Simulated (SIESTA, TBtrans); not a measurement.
## Green-function transport: biphenyldithiolate between adatoms on two Pt(111) faces, 3 x 3 cell, first of a series

How does the conductance change along a series of junctions, the first being biphenyldithiolate between adatoms on two Pt(111) faces, 3 x 3 cell? The current runs along the third cell vector; the first and last atoms are layers of the leads.

Program: SIESTA 5.4.2 and TBtrans 5.4.2. Level of theory: PBEsol, numerical atomic orbitals (SZP), PseudoDojo norm-conserving files converted to PSML; Green functions with half-infinite leads, in the first sound run; inputs show where later runs differ. Results are calculated unless marked as measured.

## Step 1: Starting point

The cell holds 96 atoms: 74 Pt, 2 S, 12 C and 8 H. Cell: a = 8.422 Å, b = 8.422 Å, c = 33.792 Å, α = 90.0°, β = 90.0°, γ = 60.0°. Regions: left electrode layer, 27 atoms (27 Pt); scattering region, 42 atoms (20 Pt, 2 S, 12 C and 8 H); right electrode layer, 27 atoms (27 Pt). The structure's axis is c.

## Step 2: The electrode

First the electrode alone: a periodic run of one principal layer, saved for the self-energies. Its Fermi level is the reference for all that follows.

ELEC.fdf

```
SystemLabel ELEC
NumberOfAtoms 27
NumberOfSpecies 4
%block ChemicalSpeciesLabel
  1 78 Pt
  2 16 S
  3 6 C
  4 1 H
%endblock ChemicalSpeciesLabel
LatticeConstant 1.0 Ang
%block LatticeVectors
  8.421642 0.000000 0.000000
  4.210821 7.293356 0.000000
  0.000000 0.000000 6.876242
%endblock LatticeVectors
AtomicCoordinatesFormat Ang
%block AtomicCoordinatesAndAtomicSpecies
  0.000000 0.000000 1.146040 1
  1.403607 2.431119 1.146040 1
  2.807214 4.862237 1.146040 1
  2.807214 0.000000 1.146040 1
  4.210821 2.431119 1.146040 1
  5.614428 4.862237 1.146040 1
  5.614428 0.000000 1.146040 1
  7.018035 2.431119 1.146040 1
  8.421642 4.862237 1.146040 1
  1.403607 0.810373 3.438121 1
  2.807214 3.241491 3.438121 1
  4.210821 5.672610 3.438121 1
  4.210821 0.810373 3.438121 1
  5.614428 3.241491 3.438121 1
  7.018035 5.672610 3.438121 1
  7.018035 0.810373 3.438121 1
  8.421642 3.241491 3.438121 1
  9.825249 5.672610 3.438121 1
  2.807214 1.620746 5.730201 1
  4.210821 4.051864 5.730201 1
  5.614428 6.482983 5.730201 1
  5.614428 1.620746 5.730201 1
  7.018035 4.051864 5.730201 1
  8.421642 6.482983 5.730201 1
  8.421642 1.620746 5.730201 1
  9.825249 4.051864 5.730201 1
  11.228856 6.482983 5.730201 1
%endblock AtomicCoordinatesAndAtomicSpecies
XC.Functional GGA
XC.Authors PBEsol
PAO.BasisSize SZP
PAO.EnergyShift 0.01 Ry
PAO.SplitNorm 0.15
Mesh.Cutoff 300 Ry
ElectronicTemperature 300 K
Spin non-polarized
MaxSCFIterations 200
SCF.MustConverge true
SCF.DM.Tolerance 0.0001
SCF.H.Tolerance 0.001 eV
SCF.Mixer.Method Pulay
SCF.Mixer.Weight 0.05
SCF.Mixer.History 10
WriteMullikenPop 1
%block kgrid.MonkhorstPack
  4 0 0 0.0
  0 4 0 0.0
  0 0 14 0.0
%endblock kgrid.MonkhorstPack
Diag.ParallelOverK true
TS.HS.Save true
TS.DE.Save true
```

Run with:

```sh
$ OMP_NUM_THREADS=1 mpirun -n 4 siesta ELEC.fdf > s0.lead.out
```

The log of the run:

```text
[set-up: chosen lines alone; mixer, timer, moment and ruler lines and repeats of a warning are left out throughout]
                           *  WELCOME TO SIESTA  *
reinit: Reading from file ELEC.fdf
reinit: System Label: ELEC
Semicore shell(s) with  8 electrons included in the valence for Pt
%block PAO.Basis                 # Define Basis set
# WARNING: This information might be incomplete!
Pt                    5                    # Species label, number of l-shells
 n=5   0   1                         # n, l, Nzeta
   2.496
   1.000
 n=6   0   1                         # n, l, Nzeta
   6.342
   1.000
 n=5   1   1                         # n, l, Nzeta
   2.949
   1.000
 n=6   1   1                         # n, l, Nzeta
   6.342
   1.000
 n=5   2   1                         # n, l, Nzeta
   4.849
   1.000
S                     2                    # Species label, number of l-shells
 n=3   0   1                         # n, l, Nzeta
   4.449
   1.000
 n=3   1   1 P   1                   # n, l, Nzeta, Polarization, NzetaPol
   5.490
   1.000
C                     2                    # Species label, number of l-shells
 n=2   0   1                         # n, l, Nzeta
   4.484
   1.000
 n=2   1   1 P   1                   # n, l, Nzeta, Polarization, NzetaPol
   5.414
   1.000
H                     1                    # Species label, number of l-shells
 n=1   0   1 P   1                   # n, l, Nzeta, Polarization, NzetaPol
   5.254
   1.000
%endblock PAO.Basis
siesta: System type = bulk
initatomlists: Number of atoms, orbitals, and projectors:     27   351   864
redata: Spin configuration                          = none
redata: Mesh Cutoff                                 =   300.0000 Ry
redata: Max. number of SCF Iter                     =      200
Total number of electrons:   486.000000
siesta: k-grid: Number of k-points = 124
Attempting to read DM from file... Failed...
InitMesh: MESH = 80 x 80 x 72 = 460800
InitMesh: Mesh cutoff (required, used) =   300.000   303.015 Ry
[...]
iscf     Eharris(eV)        E_KS(eV)     FreeEng(eV)     dDmax    Ef(eV) dHmax(eV)
   scf:    1   -95816.216213   -95853.868468   -95853.974694  0.679367  0.416024  7.964079
   scf:    2   -95863.037470   -95858.488308   -95858.595758  0.016723  0.198017  7.337014
   scf:    3   -95900.342056   -95885.228334   -95885.357132  0.152199 -2.373626  0.257207
   scf:    4   -95885.186969   -95885.246957   -95885.375030  0.011442 -2.177559  0.338349
   scf:    5   -95885.303673   -95885.277225   -95885.405773  0.004258 -2.247622  0.149728
   scf:    6   -95885.293636   -95885.286183   -95885.414848  0.001690 -2.277008  0.062559
   scf:    7   -95885.288124   -95885.287196   -95885.415907  0.000579 -2.284056  0.042543
   scf:    8   -95885.288153   -95885.287699   -95885.416446  0.000422 -2.289715  0.026681
   scf:    9   -95885.287899   -95885.287801   -95885.416548  0.000113 -2.291037  0.022333
   scf:   10   -95885.288003   -95885.287906   -95885.416670  0.000209 -2.293458  0.015786
   scf:   11   -95885.288067   -95885.287992   -95885.416760  0.000131 -2.295943  0.008761
   scf:   12   -95885.288039   -95885.288024   -95885.416800  0.000175 -2.299098  0.000139
   scf:   13   -95885.288023   -95885.288023   -95885.416800  0.000007 -2.299028  0.000068
SCF Convergence by DM+H criterion
max |DM_out - DM_in|         :     0.0000070509
max |H_out - H_in|      (eV) :     0.0000675716
SCF cycle converged after 13 iterations
[...]
siesta: E_KS(eV) =           -95885.2880
[...]
Max    0.010110    constrained
[...]
siesta: Final energy (eV):
siesta:  Band Struct. =  -15905.805263
siesta:       Kinetic =   27230.254726
siesta:       Hartree =   14259.193511
siesta:         Edftu =       0.000000
siesta:       Eso     =       0.000000
siesta:    Ext. field =       0.000000
siesta:         Exch. =  -16188.029297
siesta:         Corr. =   -1139.569155
siesta:     Bulk bias =       0.000000
siesta:   Exch.-corr. =  -17327.598452
siesta:  Ion-electron =  -59183.184517
siesta:       Ion-ion =  -60863.953291
siesta:       Ekinion =       0.000000
siesta: D3 dispersion =       0.000000
siesta:         Total =  -95885.288023
siesta:         Fermi =      -2.299028
[...]
WARNING: BASIS_ENTHALPY and BASIS_HARRIS_ENTHALPY files are deprecated. They will be removed in future releases.
[...]
Mulliken Atomic Populations:
Atom #   charge [q] valence [e]  Species
     1    -0.000070   18.000070  Pt
     2     0.000030   17.999970  Pt
     3     0.000030   17.999970  Pt
     4     0.000030   17.999970  Pt
     5    -0.000072   18.000072  Pt
     6     0.000030   17.999970  Pt
     7     0.000030   17.999970  Pt
     8     0.000030   17.999970  Pt
     9    -0.000072   18.000072  Pt
    10     0.000005   17.999995  Pt
    11    -0.000004   18.000004  Pt
    12     0.000005   17.999995  Pt
    13    -0.000004   18.000004  Pt
    14    -0.000004   18.000004  Pt
    15     0.000005   17.999995  Pt
    16     0.000005   17.999995  Pt
    17     0.000005   17.999995  Pt
    18     0.000005   17.999995  Pt
    19     0.000005   17.999995  Pt
    20     0.000005   17.999995  Pt
    21     0.000005   17.999995  Pt
    22     0.000005   17.999995  Pt
    23    -0.000004   18.000004  Pt
    24    -0.000004   18.000004  Pt
    25     0.000005   17.999995  Pt
    26    -0.000004   18.000004  Pt
    27     0.000005   17.999995  Pt
--------------------
 Total    -0.000000
[...]
Job completed
Job completed
```

Elapsed: 84 s, on 4 MPI ranks of Arm Neoverse V2, shared host; peak memory 0.98 GiB.

Numbers from this step:

```yaml
free_energy: -95885.4168 eV
fermi_energy: -2.299 eV
orbitals: 351
largest_coupling_past_the_next_principal_layer: 0 eV
```

SIESTA lists orbital radii in bohr. The longest on the lead's atoms, 6.34 bohr, is 3.36 Å, so two such orbitals overlap up to 6.71 Å; the nearest atoms of layers two apart are 9.31 Å apart. The projectors of the pseudopotentials let the Hamiltonian reach a little farther than the overlap.

The open system couples each principal layer to its neighbours alone. The stored Hamiltonian has no element past the next layer.

## Step 3: Self-consistent junction, 0 V, case twist 0°

This step: PBEsol, numerical atomic orbitals (SZP), PseudoDojo norm-conserving files converted to PSML; periodic run of the junction (SIESTA 5.4.2).

The junction runs as a periodic cell, and its Hamiltonian is saved for the transmission.

DEV.fdf

```
SystemLabel DEV
NumberOfAtoms 96
NumberOfSpecies 4
%block ChemicalSpeciesLabel
  1 78 Pt
  2 16 S
  3 6 C
  4 1 H
%endblock ChemicalSpeciesLabel
LatticeConstant 1.0 Ang
%block LatticeVectors
  8.421642 0.000000 0.000000
  4.210821 7.293356 0.000000
  0.000000 0.000000 33.792075
%endblock LatticeVectors
AtomicCoordinatesFormat Ang
%block AtomicCoordinatesAndAtomicSpecies
  0.000000 0.000000 1.146040 1
  1.403607 2.431119 1.146040 1
  2.807214 4.862237 1.146040 1
  2.807214 0.000000 1.146040 1
  4.210821 2.431119 1.146040 1
  5.614428 4.862237 1.146040 1
  5.614428 0.000000 1.146040 1
  7.018035 2.431119 1.146040 1
  8.421642 4.862237 1.146040 1
  1.403607 0.810373 3.438121 1
  2.807214 3.241491 3.438121 1
  4.210821 5.672610 3.438121 1
  4.210821 0.810373 3.438121 1
  5.614428 3.241491 3.438121 1
  7.018035 5.672610 3.438121 1
  7.018035 0.810373 3.438121 1
  8.421642 3.241491 3.438121 1
  9.825249 5.672610 3.438121 1
  2.807214 1.620746 5.730201 1
  4.210821 4.051864 5.730201 1
  5.614428 6.482983 5.730201 1
  5.614428 1.620746 5.730201 1
  7.018035 4.051864 5.730201 1
  8.421642 6.482983 5.730201 1
  8.421642 1.620746 5.730201 1
  9.825249 4.051864 5.730201 1
  11.228856 6.482983 5.730201 1
  4.210821 2.431119 7.793074 1
  2.387362 2.636274 9.261154 2
  2.405264 2.631649 11.039336 3
[... 60 atom lines left out ...]
  5.614428 1.620746 32.646035 1
  7.018035 4.051864 32.646035 1
  8.421642 6.482983 32.646035 1
  8.421642 1.620746 32.646035 1
  9.825249 4.051864 32.646035 1
  11.228856 6.482983 32.646035 1
%endblock AtomicCoordinatesAndAtomicSpecies
XC.Functional GGA
XC.Authors PBEsol
PAO.BasisSize SZP
PAO.EnergyShift 0.01 Ry
PAO.SplitNorm 0.15
Mesh.Cutoff 300 Ry
ElectronicTemperature 300 K
Spin non-polarized
MaxSCFIterations 200
SCF.MustConverge true
SCF.DM.Tolerance 0.0001
SCF.H.Tolerance 0.001 eV
SCF.Mixer.Method Pulay
SCF.Mixer.Weight 0.05
SCF.Mixer.History 10
WriteMullikenPop 1
%block kgrid.MonkhorstPack
  4 0 0 0.0
  0 4 0 0.0
  0 0 2 0.0
%endblock kgrid.MonkhorstPack
%block TS.Elecs
  Left
  Right
%endblock TS.Elecs
%block TS.Elec.Left
  HS ELEC.TSHS
  chemical-potential Left
  semi-inf-direction -A3
  electrode-position 1
  bulk false
  Eta 0.0001 eV
  Out-of-core true
  tbt.Out-of-core false
%endblock TS.Elec.Left
%block TS.Elec.Right
  HS ELEC.TSHS
  chemical-potential Right
  semi-inf-direction +A3
  electrode-position end -1
  bulk false
  Eta 0.0001 eV
  Out-of-core true
  tbt.Out-of-core false
%endblock TS.Elec.Right
%block TS.ChemPots
  Left
  Right
%endblock TS.ChemPots
%block TS.ChemPot.Left
  mu V/2
  contour.eq
    begin
      C-Left
      T-Left
    end
%endblock TS.ChemPot.Left
%block TS.Contour.C-Left
  part circle
  from -120.0 eV + V/2 to -10 kT + V/2
  points 40
  method g-legendre
%endblock TS.Contour.C-Left
%block TS.Contour.T-Left
  part tail
  from prev to inf
  points 10
  method g-fermi
%endblock TS.Contour.T-Left
%block TS.ChemPot.Right
  mu -V/2
  contour.eq
    begin
      C-Right
      T-Right
    end
%endblock TS.ChemPot.Right
%block TS.Contour.C-Right
  part circle
  from -120.0 eV - V/2 to -10 kT - V/2
  points 40
  method g-legendre
%endblock TS.Contour.C-Right
%block TS.Contour.T-Right
  part tail
  from prev to inf
  points 10
  method g-fermi
%endblock TS.Contour.T-Right
TS.Elecs.Neglect.Principal true
TS.Contours.Eq.Pole 2.5 eV
%block TS.Contours.nEq
  neq
%endblock TS.Contours.nEq
%block TS.Contour.nEq.neq
  part line
  from -|V|/2 - 5 kT to |V|/2 + 5 kT
  delta 0.02 eV
  method mid-rule
%endblock TS.Contour.nEq.neq
SaveElectrostaticPotential true
DM.UseSaveDM true
SolutionMethod diagon
TS.HS.Save true
```

Run with:

```sh
$ OMP_NUM_THREADS=1 mpirun -n 4 siesta DEV.fdf > s0.scf0.out
```

The log of the run:

```text
[set-up: chosen lines alone; mixer, timer, moment and ruler lines and repeats of a warning are left out throughout]
                           *  WELCOME TO SIESTA  *
reinit: Reading from file DEV.fdf
reinit: System Label: DEV
Semicore shell(s) with  8 electrons included in the valence for Pt
# WARNING: This information might be incomplete!
siesta: System type = bulk
initatomlists: Number of atoms, orbitals, and projectors:     96  1120  2540
redata: Spin configuration                          = none
redata: Mesh Cutoff                                 =   300.0000 Ry
redata: Max. number of SCF Iter                     =      200
Total number of electrons:  1400.000000
siesta: k-grid: Number of k-points = 23
Attempting to read DM from file... Failed...
InitMesh: MESH = 80 x 80 x 360 = 2304000
InitMesh: Mesh cutoff (required, used) =   300.000   313.673 Ry
[...]
iscf     Eharris(eV)        E_KS(eV)     FreeEng(eV)     dDmax    Ef(eV) dHmax(eV)
   scf:    1  -258431.088525  -263093.337389  -263093.587865  1.325924  0.169623156.998817
   scf:    2  -191881.106414  -244760.746585  -244760.850726  1.694206 -2.133028463.828873
   scf:    3  -255688.890297  -264585.637439  -264585.940935  1.654019 -1.424098103.045510
   scf:    4  -263474.737005  -265026.153605  -265026.396491  0.340755 -1.815698 52.654723
   scf:    5  -265042.777489  -265152.497177  -265152.761301  0.115679 -1.948610 52.681632
   scf:    6  -265386.213515  -265334.440342  -265334.721990  0.074530 -2.011739 16.098905
   scf:    7  -261593.837297  -264278.230300  -264278.433636  1.214313 -3.590336100.313018
   scf:    8  -264939.308824  -264624.285341  -264624.469898  0.195696 -3.519349 83.708079
   scf:    9  -265122.588919  -264886.488139  -264886.719008  0.110531 -3.550278 68.920570
   scf:   10  -265249.729973  -265080.245287  -265080.521900  0.062123 -3.750001 52.638215
   scf:   11  -263859.870787  -265120.007762  -265120.294844  1.109099 -3.476058 52.539205
   scf:   12  -265467.697462  -265317.440289  -265317.741179  0.097851 -3.594552 31.518629
   scf:   13  -265461.172348  -265409.505599  -265409.831831  0.361516 -3.733386 16.656000
   scf:   14  -265340.227630  -265412.414783  -265412.755022  0.310763 -3.838643  7.654061
   scf:   15  -265444.711342  -265431.680203  -265432.028053  0.250344 -3.783188  4.369702
   scf:   16  -265437.181740  -265437.593245  -265437.940416  0.193704 -3.738608  2.561370
   scf:   17  -265438.786958  -265438.488116  -265438.835385  0.085408 -3.712846  0.817929
   scf:   18  -265430.553875  -265435.710376  -265436.052186  0.084151 -3.672848  4.325038
   scf:   19  -265439.242778  -265437.944088  -265438.289321  0.010124 -3.670796  1.373589
   scf:   20  -265438.742546  -265438.495943  -265438.842872  0.025735 -3.676938  1.081900
   scf:   21  -265438.603689  -265438.555775  -265438.902963  0.007846 -3.682344  0.933600
   scf:   22  -265438.188648  -265438.591657  -265438.939409  0.109557 -3.722125  1.029055
   scf:   23  -265438.724862  -265438.681085  -265439.028865  0.032430 -3.713674  0.458676
   scf:   24  -265438.706232  -265438.698902  -265439.046918  0.013495 -3.710324  0.131956
   scf:   25  -265438.699019  -265438.700206  -265439.048469  0.006099 -3.709702  0.077631
   scf:   26  -265438.700839  -265438.700945  -265439.049402  0.005770 -3.712342  0.049440
   scf:   27  -265438.701096  -265438.701068  -265439.049719  0.000479 -3.712637  0.026902
   scf:   28  -265438.701035  -265438.701068  -265439.049808  0.000375 -3.712668  0.013942
   scf:   29  -265438.701059  -265438.701070  -265439.049896  0.000292 -3.712850  0.010536
   scf:   30  -265438.701041  -265438.701057  -265439.049939  0.000238 -3.712912  0.007876
   scf:   31  -265438.700968  -265438.701016  -265439.049993  0.000498 -3.712980  0.008527
   scf:   32  -265438.701010  -265438.701017  -265439.050002  0.000110 -3.712865  0.004086
   scf:   33  -265438.700973  -265438.700996  -265439.050016  0.000124 -3.712809  0.002129
   scf:   34  -265438.700964  -265438.700981  -265439.050022  0.000068 -3.712716  0.003439
   scf:   35  -265438.700943  -265438.700962  -265439.050028  0.000155 -3.712591  0.002034
   scf:   36  -265438.700935  -265438.700948  -265439.050030  0.000105 -3.712565  0.001447
   scf:   37  -265438.700943  -265438.700946  -265439.050030  0.000021 -3.712576  0.000993
SCF Convergence by DM+H criterion
max |DM_out - DM_in|         :     0.0000205265
max |H_out - H_in|      (eV) :     0.0009930248
SCF cycle converged after 37 iterations
[...]
siesta: E_KS(eV) =          -265438.7009
[...]
Max    2.261717    constrained
[...]
[... cut ...]
[...]
siesta: Final energy (eV):
siesta:  Band Struct. =  -46078.459665
siesta:       Kinetic =   76214.931637
siesta:       Hartree = 1262782.538738
siesta:         Edftu =       0.000000
siesta:       Eso     =       0.000000
siesta:    Ext. field =       0.000000
siesta:         Exch. =  -45183.161973
siesta:         Corr. =   -3202.746481
siesta:     Bulk bias =       0.000000
siesta:   Exch.-corr. =  -48385.908454
siesta:  Ion-electron =-2612711.809526
siesta:       Ion-ion = 1056661.546660
siesta:       Ekinion =       0.000000
siesta: D3 dispersion =       0.000000
siesta:         Total = -265438.700946
siesta:         Fermi =      -3.712576
[...]
WARNING: BASIS_ENTHALPY and BASIS_HARRIS_ENTHALPY files are deprecated. They will be removed in future releases.
[...]
dhscf: Vacuum level (max, mean) =    2.206244    1.741615 eV
[...]
Job completed
Job completed
```

Run time: 26 min. Hardware: 4 MPI ranks; peak memory 1.6 GiB.

Numbers from this step:

```yaml
free_energy: -265439.0500 eV
fermi_energy: -3.713 eV
orbitals: 1120
```

This run is periodic; the leads' self-energies come in only at the next step. The largest force on an atom between the electrode layers is 2.6 eV/Å, so this geometry lies well off its minimum at this level.

(Continued in part 2 of 3.)

[Logs are printed without paths, hosts, clocks, repeated set-up lines and the standing remarks that a program may print on its own settings, such as how far it seeks lower states.]

[Hosts, paths, dates, database ids (printed as entryN), source tags and the programs' standing remarks are cut or masked in the printed files.]

[The hand estimate by Mott's formula is printed only where it lies within 25 % of the full integral.]
